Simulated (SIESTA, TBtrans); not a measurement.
# Green-function transport: 21 atomic layers of AlAs(001), As-terminated, between Pd(100) leads (relaxed at zero bias, lead layers held), part 2 of 2

Aim: how much does the transmission of 21 atomic layers of AlAs(001), As-terminated, between Pd(100) leads (relaxed at zero bias, lead layers held) hang on the level of theory, and what does each level cost? The current runs along the third cell vector; the first and last atoms are layers of the leads.

SIESTA 5.4.2 and TBtrans 5.4.2; PBE, numerical atomic orbitals (DZP), PseudoDojo norm-conserving files converted to PSML; other levels are named step by step (the session's first sound run).

So far, conductance (G₀): step 5 (transmission at zero bias, case PBE, DZP, periodic) 3.3e-5. Also open channels of the lead: step 5 3.51.

In doubt: a PseudoDojo file used here is known to give poor structures and forces (steps 6, 7), which bears on pressures, cells, forces and phonons.

### Step 6. The junction at zero bias, case basis SZP

This step: PBE, numerical atomic orbitals (SZP), PseudoDojo norm-conserving files converted to PSML; periodic run of the junction (SIESTA 5.4.2).

Changed here: basis SZP. A smaller basis is cheaper as a rule and a larger one more complete; the conductance shows what that is worth. The electrode was run again at this level first.

File DEV.fdf:

```
SystemLabel DEV
NumberOfAtoms 47
NumberOfSpecies 3
%block ChemicalSpeciesLabel
  1 46 Pd
  2 33 As
  3 13 Al
%endblock ChemicalSpeciesLabel
LatticeConstant 1.0 Ang
%block LatticeVectors
  3.940000 0.000000 0.000000
  0.000000 3.940000 0.000000
  0.000000 0.000000 56.575738
%endblock LatticeVectors
AtomicCoordinatesFormat Ang
%block AtomicCoordinatesAndAtomicSpecies
  0.000000 0.000000 0.985000 1
  1.970000 1.970000 0.985000 1
  1.970000 0.000000 2.955000 1
  0.000000 1.970000 2.955000 1
  0.000000 0.000000 4.925000 1
  1.970000 1.970000 4.925000 1
  1.970000 0.000000 6.895000 1
  0.000000 1.970000 6.895000 1
  0.000000 0.000000 8.892685 1
  1.970000 1.970000 8.856078 1
  1.970000 0.000000 10.829993 1
  0.000000 1.970000 10.943176 1
  0.000000 0.000000 12.525428 2
  1.970000 0.000000 14.084269 3
  1.970000 1.970000 15.553916 2
  0.000000 1.970000 17.030591 3
  0.000000 0.000000 18.494693 2
  1.970000 0.000000 19.963616 3
  1.970000 1.970000 21.432192 2
  0.000000 1.970000 22.900022 3
  -0.000000 0.000000 24.369055 2
  1.970000 0.000000 25.835395 3
  1.970000 1.970000 27.302312 2
  0.000000 1.970000 28.769907 3
  0.000000 -0.000000 30.236387 2
  1.970000 0.000000 31.706018 3
  1.970000 1.970000 33.174888 2
  0.000000 1.970000 34.642735 3
  0.000000 0.000000 36.111718 2
  1.970000 0.000000 37.575101 3
  1.970000 1.970000 39.050927 2
  0.000000 1.970000 40.521246 3
  0.000000 0.000000 42.079835 2
  1.970000 0.000000 43.662583 1
  0.000000 1.970000 43.776083 1
  0.000000 0.000000 45.713964 1
  1.970000 1.970000 45.750496 1
  1.970000 0.000000 47.721633 1
  0.000000 1.970000 47.707528 1
  0.000000 0.000000 49.680738 1
  1.970000 1.970000 49.680738 1
  1.970000 0.000000 51.650738 1
  0.000000 1.970000 51.650738 1
  0.000000 0.000000 53.620738 1
  1.970000 1.970000 53.620738 1
  1.970000 0.000000 55.590738 1
  0.000000 1.970000 55.590738 1
%endblock AtomicCoordinatesAndAtomicSpecies
XC.Functional GGA
XC.Authors PBE
PAO.BasisSize SZP
PAO.EnergyShift 0.01 Ry
PAO.SplitNorm 0.15
Mesh.Cutoff 300 Ry
ElectronicTemperature 300 K
Spin non-polarized
MaxSCFIterations 200
SCF.MustConverge true
SCF.DM.Tolerance 0.0001
SCF.H.Tolerance 0.001 eV
SCF.Mixer.Method Pulay
SCF.Mixer.Weight 0.05
SCF.Mixer.History 10
WriteMullikenPop 1
%block kgrid.MonkhorstPack
  6 0 0 0.0
  0 6 0 0.0
  0 0 2 0.0
%endblock kgrid.MonkhorstPack
%block TS.Elecs
  Left
  Right
%endblock TS.Elecs
%block TS.Elec.Left
  HS ELEC.TSHS
  DM-init bulk
  chemical-potential Left
  semi-inf-direction -A3
  electrode-position 1
  bulk true
  Eta 0.0001 eV
  Out-of-core true
  tbt.Out-of-core false
%endblock TS.Elec.Left
%block TS.Elec.Right
  HS ELEC.TSHS
  DM-init bulk
  chemical-potential Right
  semi-inf-direction +A3
  electrode-position end -1
  bulk true
  Eta 0.0001 eV
  Out-of-core true
  tbt.Out-of-core false
%endblock TS.Elec.Right
%block TS.ChemPots
  Left
  Right
%endblock TS.ChemPots
%block TS.ChemPot.Left
  mu V/2
  contour.eq
    begin
      C-Left
      T-Left
    end
%endblock TS.ChemPot.Left
%block TS.Contour.C-Left
  part circle
  from -110.0 eV + V/2 to -10 kT + V/2
  points 40
  method g-legendre
%endblock TS.Contour.C-Left
%block TS.Contour.T-Left
  part tail
  from prev to inf
  points 10
  method g-fermi
%endblock TS.Contour.T-Left
%block TS.ChemPot.Right
  mu -V/2
  contour.eq
    begin
      C-Right
      T-Right
    end
%endblock TS.ChemPot.Right
%block TS.Contour.C-Right
  part circle
  from -110.0 eV - V/2 to -10 kT - V/2
  points 40
  method g-legendre
%endblock TS.Contour.C-Right
%block TS.Contour.T-Right
  part tail
  from prev to inf
  points 10
  method g-fermi
%endblock TS.Contour.T-Right
TS.Elecs.Neglect.Principal true
TS.Contours.Eq.Pole 2.5 eV
%block TS.Contours.nEq
  neq
%endblock TS.Contours.nEq
%block TS.Contour.nEq.neq
  part line
  from -|V|/2 - 5 kT to |V|/2 + 5 kT
  delta 0.02 eV
  method mid-rule
%endblock TS.Contour.nEq.neq
Diag.ParallelOverK true
SaveElectrostaticPotential true
DM.UseSaveDM true
SolutionMethod diagon
TS.HS.Save true
```

Command:

```sh
OMP_NUM_THREADS=1 mpirun -n 4 siesta DEV.fdf > szp.scf0.out
```

The job ended after 8.4 min (4 MPI ranks of Arm Neoverse V1, shared host; peak memory 1.8 GiB).

Numbers from this step:

```yaml
free_energy: -128190.9969 eV
fermi_energy: -4.856 eV
orbitals: 582
lead_step: 0.01429 eV
```

Counted from each run's Fermi level, the end layer's on-site energies lie 0.014 eV from those of the bulk electrode, a small step on average. The largest force on an atom between the electrode layers is 0.51 eV/Å.

### Step 7. Transmission at zero bias, case basis SZP

This step: PBE, numerical atomic orbitals (SZP), PseudoDojo norm-conserving files converted to PSML; Hamiltonian of the periodic cell between leads' self-energies (TBtrans 5.4.2).

File TBT.fdf:

```
TS.Voltage 0 eV
TBT.HS DEV.TSHS
%block TBT.k
  8 0 0 0.0
  0 8 0 0.0
  0 0 1 0.0
%endblock TBT.k
%block TBT.Contour.line
  from -1.02 eV to 1.02 eV
  delta 0.04 eV
  method mid-rule
%endblock TBT.Contour.line
TBT.T.Bulk true
TBT.DOS.Gf true
TBT.T.Eig 3
TBT.Elecs.Eta 0.0001 eV
%include DEV.fdf
```

Command:

```sh
OMP_NUM_THREADS=1 mpirun -n 4 tbtrans TBT.fdf > szp.tbt0.out
```

Elapsed: 58 s, on 4 MPI ranks; peak memory 0.23 GiB.

This step gave:

| Item | Value |
| --- | --- |
| transmission at the Fermi level | 3.47e-5 |
| conductance | 3.22e-5 G₀ |
| conductance per area | 1.61e10 S/m² |

One spin. Transmission against energy, zero at the Fermi level:

| energy (eV) | transmission |
| --- | --- |
| -1.000 | 0.00789 |
| -0.960 | 0.0172 |
| -0.880 | 3.7e-4 |
| -0.840 | 2.4e-4 |
| -0.800 | 1.8e-4 |
| -0.720 | 1.2e-4 |
| -0.680 | 1.0e-4 |
| -0.640 | 8.5e-5 |
| -0.560 | 6.3e-5 |
| -0.520 | 5.7e-5 |
| -0.440 | 4.5e-5 |
| -0.400 | 4.2e-5 |
| -0.360 | 3.9e-5 |
| -0.280 | 3.4e-5 |
| -0.240 | 3.6e-5 |
| -0.200 | 3.3e-5 |
| -0.120 | 3.1e-5 |
| -0.080 | 3.4e-5 |
| -0.040 | 3.3e-5 |
| 0.000 | 3.5e-5 |
| 0.040 | 3.0e-5 |
| 0.080 | 2.6e-5 |
| 0.120 | 2.1e-5 |
| 0.200 | 1.8e-5 |
| 0.240 | 1.8e-5 |
| 0.280 | 1.9e-5 |
| 0.360 | 2.1e-5 |
| 0.400 | 2.3e-5 |
| 0.440 | 2.3e-5 |
| 0.520 | 3.0e-5 |
| 0.560 | 6.5e-5 |
| 0.640 | 3.9e-5 |
| 0.680 | 4.5e-5 |
| 0.720 | 5.3e-5 |
| 0.800 | 8.0e-5 |
| 0.840 | 1.0e-4 |
| 0.880 | 1.4e-4 |
| 0.960 | 3.1e-4 |
| 1.000 | 5.6e-4 |

The conductance is 3.2e-5 G0, 3.3 % under that of the case PBE, DZP, periodic. The largest eigenchannels at the Fermi level pass 3.4e-5 and 1.0e-6 (means over the transverse mesh). A single transverse k-point gives 54 % of T at the Fermi level, so the value hangs on the mesh. Per area that is a resistance of 62.3 Ω µm².

### Step 8. Levels compared

This step: transmission of one junction over levels of basis, functional and code, with cost (SIESTA post-processed).

The levels are set side by side. They share one geometry, unless a row names other leads, so they differ by the settings that each row names.

Times from shared hosts. Ladder, by row:

| level | program | T at E_F, sum over listed spins | conductance (G0) | r.m.s. of T(E) from the first row | core-minutes, all zero-bias steps |
| --- | --- | --- | --- | --- | --- |
| PBE, DZP, periodic | TBtrans | 4.13e-5 | 3.33e-5 | 0 | 86.64 |
| basis SZP | TBtrans | 3.47e-5 | 3.22e-5 | 0.00995 | 38.68 |

1e-10 stands for smaller values and for energies where a level's lead has no channel. Table of transmission by energy, zero at the Fermi level:

| energy (eV) | PBE, DZP, periodic | basis SZP |
| --- | --- | --- |
| -1.000 | 0.0703 | 0.00789 |
| -0.960 | 0.00177 | 0.0172 |
| -0.880 | 2.8e-4 | 3.7e-4 |
| -0.840 | 2.0e-4 | 2.4e-4 |
| -0.800 | 1.6e-4 | 1.8e-4 |
| -0.720 | 1.0e-4 | 1.2e-4 |
| -0.680 | 8.7e-5 | 1.0e-4 |
| -0.640 | 7.4e-5 | 8.5e-5 |
| -0.560 | 5.7e-5 | 6.3e-5 |
| -0.520 | 5.0e-5 | 5.7e-5 |
| -0.440 | 4.1e-5 | 4.5e-5 |
| -0.400 | 3.8e-5 | 4.2e-5 |
| -0.360 | 3.5e-5 | 3.9e-5 |
| -0.280 | 3.1e-5 | 3.4e-5 |
| -0.240 | 3.3e-5 | 3.6e-5 |
| -0.200 | 3.1e-5 | 3.3e-5 |
| -0.120 | 2.8e-5 | 3.1e-5 |
| -0.080 | 3.0e-5 | 3.4e-5 |
| -0.040 | 3.2e-5 | 3.3e-5 |
| 0.000 | 4.1e-5 | 3.5e-5 |
| 0.040 | 2.8e-5 | 3.0e-5 |
| 0.080 | 2.4e-5 | 2.6e-5 |
| 0.120 | 2.0e-5 | 2.1e-5 |
| 0.200 | 1.9e-5 | 1.8e-5 |
| 0.240 | 2.0e-5 | 1.8e-5 |
| 0.280 | 2.1e-5 | 1.9e-5 |
| 0.360 | 2.6e-5 | 2.1e-5 |
| 0.400 | 2.7e-5 | 2.3e-5 |
| 0.440 | 2.9e-5 | 2.3e-5 |
| 0.520 | 6.5e-5 | 3.0e-5 |
| 0.560 | 4.4e-5 | 6.5e-5 |
| 0.640 | 5.7e-5 | 3.9e-5 |
| 0.680 | 7.0e-5 | 4.5e-5 |
| 0.720 | 8.9e-5 | 5.3e-5 |
| 0.800 | 1.6e-4 | 8.0e-5 |
| 0.840 | 2.4e-4 | 1.0e-4 |
| 0.880 | 4.1e-4 | 1.4e-4 |
| 0.960 | 0.0291 | 3.1e-4 |
| 1.000 | 0.00963 | 5.6e-4 |

### Step 9. What came out

```json
{"conductance, PBE, DZP, periodic": "3.3e-5 G₀", "conductance, basis SZP": "3.2e-5 G₀", "largest force component left on a free atom in the relaxation shown, at its settings": "0.0734 eV/Å"}
```

What this shows: The conductance is 3.3e-5 G0 by PBE, DZP, periodic and spans 3.2e-5 (basis SZP) to 3.3e-5 G0 (PBE, DZP, periodic) over the 2 levels of the ladder counted here; side tests aren't counted. So the choice hardly matters here. In the case PBE, DZP, periodic the junction passes 9.7e-4 % of what the lead's channels allow, which is tunnelling. Among rungs that give a conductance the cost spans 39 to 87 core-minutes on shared hosts, where costs within about 30 % count as alike and the number of cycles enters too; among the ladder's rungs the cheapest within 10 % of the conductance by PBE, DZP, periodic is basis SZP, a match at the Fermi level that need not hold over the whole curve. In the case PBE, DZP, periodic T(E) doesn't run one way near the Fermi level; it lies from 2.4e-5 to 4.1e-5 within 0.08 eV. The transverse mesh and the energy step were not refined, so the conductance is not shown to be converged. The join to the bulk electrodes is poor in 1 of the transmission runs shown, as the density of states beside them shows, so differences of a few per cent between cases aren't significant. The barrier is strained to the lead's lattice, with one termination and registry; semilocal functionals give it too small a gap. Of the session's 8 records, 1 is not shown: repeated electrode runs and relaxations, cycles of the same form as earlier ones, some side tests of settings, or summaries that rest on unsound runs.

[Logs are printed without paths, hosts, clocks, repeated set-up lines and the standing remarks that a program may print on its own settings, such as how far it seeks lower states.]

[Hosts, paths, dates, database ids (printed as entryN), source tags and the programs' standing remarks are cut or masked in the printed files.]
